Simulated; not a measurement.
# MoSeS (2H monolayer (Janus)): band edges against the vacuum level, part 2 of 2

How far do hybrids and GW move each band edge of MoSeS (2H monolayer (Janus)) on an absolute scale?

Density functionals and G0W0, plane waves, PAW, Coulomb interaction cut off across the vacuum. Known limits of the many-body steps: not at the basis limit; coarse mesh for a sheet; no spin-orbit coupling.

So far. Step 4 (HSE06, 6×6×1 mesh): The gap stands +0.46 eV against PBE, and the valence top moves to (0.333, 0.333, 0.000). Step 5 (PBE0, 6×6×1 mesh): The gap stands +1.13 eV against PBE, and the valence top moves to (0.333, 0.333, 0.000).

## Step 6: G0W0@PBE, 104 bands, 6×6×1 mesh

G0W0 replaces the xc potential by the self-energy, built once from these orbitals. Only a window of levels is corrected, while the sums run over the empty bands that the input names. This step takes PAW set soft_1 files.

This step: G0W0 on PBE, plane waves, PAW; PAW set soft_1.

The input, input.yaml:

```yaml
crystal:
  lattice:
    - [3.2515925541, 0.0, 0.0]
    - [-1.625796277, 2.8159617546, 0.0]
    - [0.0, 0.0, 29.7]
  atoms:
    - { symbol: Mo, position: [0.3333333333, 0.6666666667, 0.5029576217] }
    - { symbol: S, position: [0.6666666667, 0.3333333333, 0.554386657] }
    - { symbol: Se, position: [0.6666666667, 0.3333333333, 0.445613343] }
  periodic: [true, true, false]
kpoints:
  mp_grid: { grid: [6, 6, 1] }
hamiltonian:
  xc: pbe
  pseudopotentials: { kind: paw, paw: { folder: soft_1 } }
scf:
  occupations: { method: fixed }
gw:
  n_empty_bands: 86
  ecut_chi: 27.0
  qp_bands: [v2, c2]
  qp_kpoints: band_edges
  screening: { model: contour_deformation }
```

On the command line:

```sh
$ dft run input.yaml --threads 4 --pin off --max-ram 17510MiB --backend cpu --events-out ev --progress --plain --runs-dir out
```

Numbers of over 12 decimals in the logs are rounded to 6 here.

The log of the run:

```text
[...]
Crystal: 3 atoms, lattice volume = 271.944 Å³
Basis set: ecut = 420 eV, 5427 PW (Γ)
Bands: 22, of which v1, the nominal top of the filled ones, is band 18 counted from 1 (17 counted from 0)
Symmetry: 6 space group operations
[...]
k-points: 7 of 36 (time reversal used)
[...]
5    20     -3.1014   -15.5647    -3.9931   -20.8576  0.7040    -1.6748    -1.8016  root ?
     6    17     -7.7325   -19.6450     3.0211   -16.8247  0.6916    -7.5334    -7.5317  root
     6    18     -5.6562   -19.1025     1.0353   -18.7074  0.7226    -5.0244    -5.0160  root
     6    19     -4.0930   -16.0049    -3.0776   -20.3815  0.7187    -2.7018    -2.7940  root
     6    20     -2.8046   -12.9868    -3.7825   -17.9371  0.7234    -1.5575    -1.6368  root
[key lines of the parts left out:]
SCF converged after 10 iterations
Free energy (F): -11329.538306 eV
Fermi energy:    -5.642570 eV
```

It took 18 s on 4 threads of Arm Neoverse V1, shared host; peak memory 0.87 GiB.

Numbers from this step:

* bands summed: 104
* plane waves in the screening matrix: 103
* G0W0 gap on the mesh: 2.201 eV
* k of the valence top: 0.3333, 0.3333, 0
* k of the conduction bottom: 0.1667, 0.1667, 0
* starting gap on the mesh: 1.550 eV
* least direct G0W0 gap on the computed points: 2.222 eV

The gap on the mesh goes from 1.55 eV to 2.20 eV, a correction of +0.65 eV, though a band edge has moved to another state.

## Step 7: G0W0@PBE, 263 bands, 6×6×1 mesh

Another rung: the empty bands reach about as high as the screening cutoff, so the two stay in balance.

input.yaml: that of step 6 with these lines changed.

```diff
@@ -18,4 +18,4 @@
 gw:
-  n_empty_bands: 86
-  ecut_chi: 27.0
+  n_empty_bands: 245
+  ecut_chi: 54.0
   qp_bands: [v2, c2]
```

The log of the run:

```text
[...]
Crystal: 3 atoms, lattice volume = 271.944 Å³
Basis set: ecut = 420 eV, 5427 PW (Γ)
Bands: 22, of which v1, the nominal top of the filled ones, is band 18 counted from 1 (17 counted from 0)
Symmetry: 6 space group operations
[...]
k-points: 7 of 36 (time reversal used)
[...]
1    20     -3.0863   -13.6794    -3.9519   -18.4681  0.7166    -2.2191    -2.2495  root
[...]
6    17     -7.7325   -19.6450     2.7217   -16.8247  0.6823    -7.8314    -7.8310  root
     6    18     -5.6562   -19.1025     0.5908   -18.7074  0.7128    -5.4614    -5.4606  root
     6    19     -4.0930   -16.0049    -3.4944   -20.3815  0.7086    -3.1817    -3.2108  root
     6    20     -2.8046   -12.9868    -4.1372   -17.9371  0.7146    -1.9613    -1.9915  root
[key lines of the parts left out:]
SCF converged after 10 iterations
Free energy (F): -11329.538306 eV
Fermi energy:    -5.642570 eV
```

The job ended after 70 s (4 threads; peak memory 2 GiB; 4.4 min of CPU time).

This step gave:

```
bands summed                                 : 263
plane waves in the screening matrix          : 209
G0W0 gap on the mesh                         : 2.250 eV
k of the valence top                         : 0.3333, 0.3333, 0
k of the conduction bottom                   : 0.3333, 0.3333, 0
starting gap on the mesh                     : 1.550 eV
least direct G0W0 gap on the computed points : 2.250 eV
```

Against the run with 6×6×1 mesh, 86 empty bands, screening to 27 eV, PAW set soft_1 files, the gap moves by +0.05 eV.

## Step 8: G0W0@PBE, 545 bands, 6×6×1 mesh

input.yaml: that of step 7 with these lines changed.

```diff
@@ -17,5 +17,6 @@
   occupations: { method: fixed }
+  convergence: { dr2_threshold: 1.0e-10 }
 gw:
-  n_empty_bands: 245
-  ecut_chi: 54.0
+  n_empty_bands: 527
+  ecut_chi: 90.0
   qp_bands: [v2, c2]
```

The log of the run:

```text
[...]
Crystal: 3 atoms, lattice volume = 271.944 Å³
Basis set: ecut = 420 eV, 5427 PW (Γ)
Bands: 22, of which v1, the nominal top of the filled ones, is band 18 counted from 1 (17 counted from 0)
Symmetry: 6 space group operations
[...]
k-points: 7 of 36 (time reversal used)
[...]
1    20     -3.0862   -13.6794    -4.1719   -18.4681  0.7120    -2.4545    -2.4693  root
[...]
6    17     -7.7323   -19.6449     2.4840   -16.8246  0.6789    -8.0732    -8.0686  root
     6    18     -5.6561   -19.1024     0.3569   -18.7073  0.7086    -5.6942    -5.6942  root
     6    19     -4.0928   -16.0048    -3.7243   -20.3814  0.7030    -3.4264    -3.4405  root
     6    20     -2.8045   -12.9867    -4.3350   -17.9370  0.7108    -2.1733    -2.1891  root
[key lines of the parts left out:]
SCF converged after 13 iterations
Free energy (F): -11329.538306 eV
Fermi energy:    -5.642421 eV
```

Run time: 6 min. Hardware: 4 threads; peak memory 5.1 GiB; 23 min of CPU time.

Numbers from this step:

```
bands summed                                 : 545
plane waves in the screening matrix          : 567
G0W0 gap on the mesh                         : 2.254 eV
k of the valence top                         : 0.3333, 0.3333, 0
k of the conduction bottom                   : 0.3333, 0.3333, 0
starting gap on the mesh                     : 1.550 eV
least direct G0W0 gap on the computed points : 2.254 eV
```

Against the run with 6×6×1 mesh, 245 empty bands, screening to 54 eV, PAW set soft_1 files, the gap moves by +0.004 eV.

## Step 9: Edges on one scale

Energies in eV below the vacuum level of the top face. Times are wall times on 4 threads of Arm Neoverse V1, shared host, good to a factor of about two.

| level | mesh | ionisation potential | electron affinity | difference | time |
| --- | --- | --- | --- | --- | --- |
| PBE | 6×6×1 | 6.02 | 4.47 | 1.55 | 4.6 s |
| r2SCAN | 9×9×1 | 6.22 | 4.59 | 1.63 | 8.2 s |
| HSE06 | 6×6×1 | 6.47 | 4.45 | 2.01 | 49 s |
| PBE0 | 6×6×1 | 6.82 | 4.14 | 2.68 | 47 s |
| G0W0@PBE, 104 bands | 6×6×1 | 5.39 | 3.19 | 2.20 | 18 s |
| G0W0@PBE, 263 bands | 6×6×1 | 5.84 | 3.59 | 2.25 | 70 s |
| G0W0@PBE, 545 bands | 6×6×1 | 6.07 | 3.82 | 2.25 | 6 min |

## Step 10: Summary of results

```json
{
 "PBE": "IP 6.02 eV, EA 4.47 eV",
 "r2SCAN": "IP 6.22 eV, EA 4.59 eV",
 "HSE06": "IP 6.47 eV, EA 4.45 eV",
 "PBE0": "IP 6.82 eV, EA 4.14 eV",
 "G0W0@PBE, 545 bands (short of the band limit)": "IP 6.07 eV, EA 3.82 eV",
 "estimated G0W0 limit": "IP 6.29 eV, EA 4.03 eV",
 "known limits": "not at the basis limit; coarse mesh for a sheet; no spin-orbit coupling"
}
```

What this shows: From 104 to 545 bands the ionisation potential grows by +0.68 eV while the gap changes by +0.05 eV. A line in one over the bands estimates limits of 6.29 eV and 4.03 eV; the pair below gives 6.13 eV for the first, so the estimate is still climbing and is likely low. Against PBE, G0W0 at that limit moves the valence edge by −0.27 eV and the conduction edge by +0.44 eV. The sheet has a dipole: the vacuum levels of its two faces differ (by 0.76 eV in one of the runs), so the bottom face's values shift. Absolute G0W0 levels, the valence edge above all, usually converge more slowly with bands than the gap, and all values hold for this one mesh. The mesh in the plane is coarse for a sheet; gap and any exciton binding can still move on denser ones. The many-body steps are scalar-relativistic: spin-orbit coupling is not in them.

[Paths, hosts, dates, memory and timing lines, banners, echoed tables and standing remarks are left out of the program output.]

[Logs are printed without paths, hosts, clocks, repeated set-up lines and the standing remarks that a program may print on its own settings, such as how far it seeks lower states.]

[Runs of the session that timed out or met a known fault of the program may be left out.]

[Cells called generated may have been cut or substituted from an entry of the Crystallography Open Database or the Materials Project.]

[Hosts, paths, dates, database ids (printed as entryN), source tags and the programs' standing remarks are cut or masked in the printed files.]
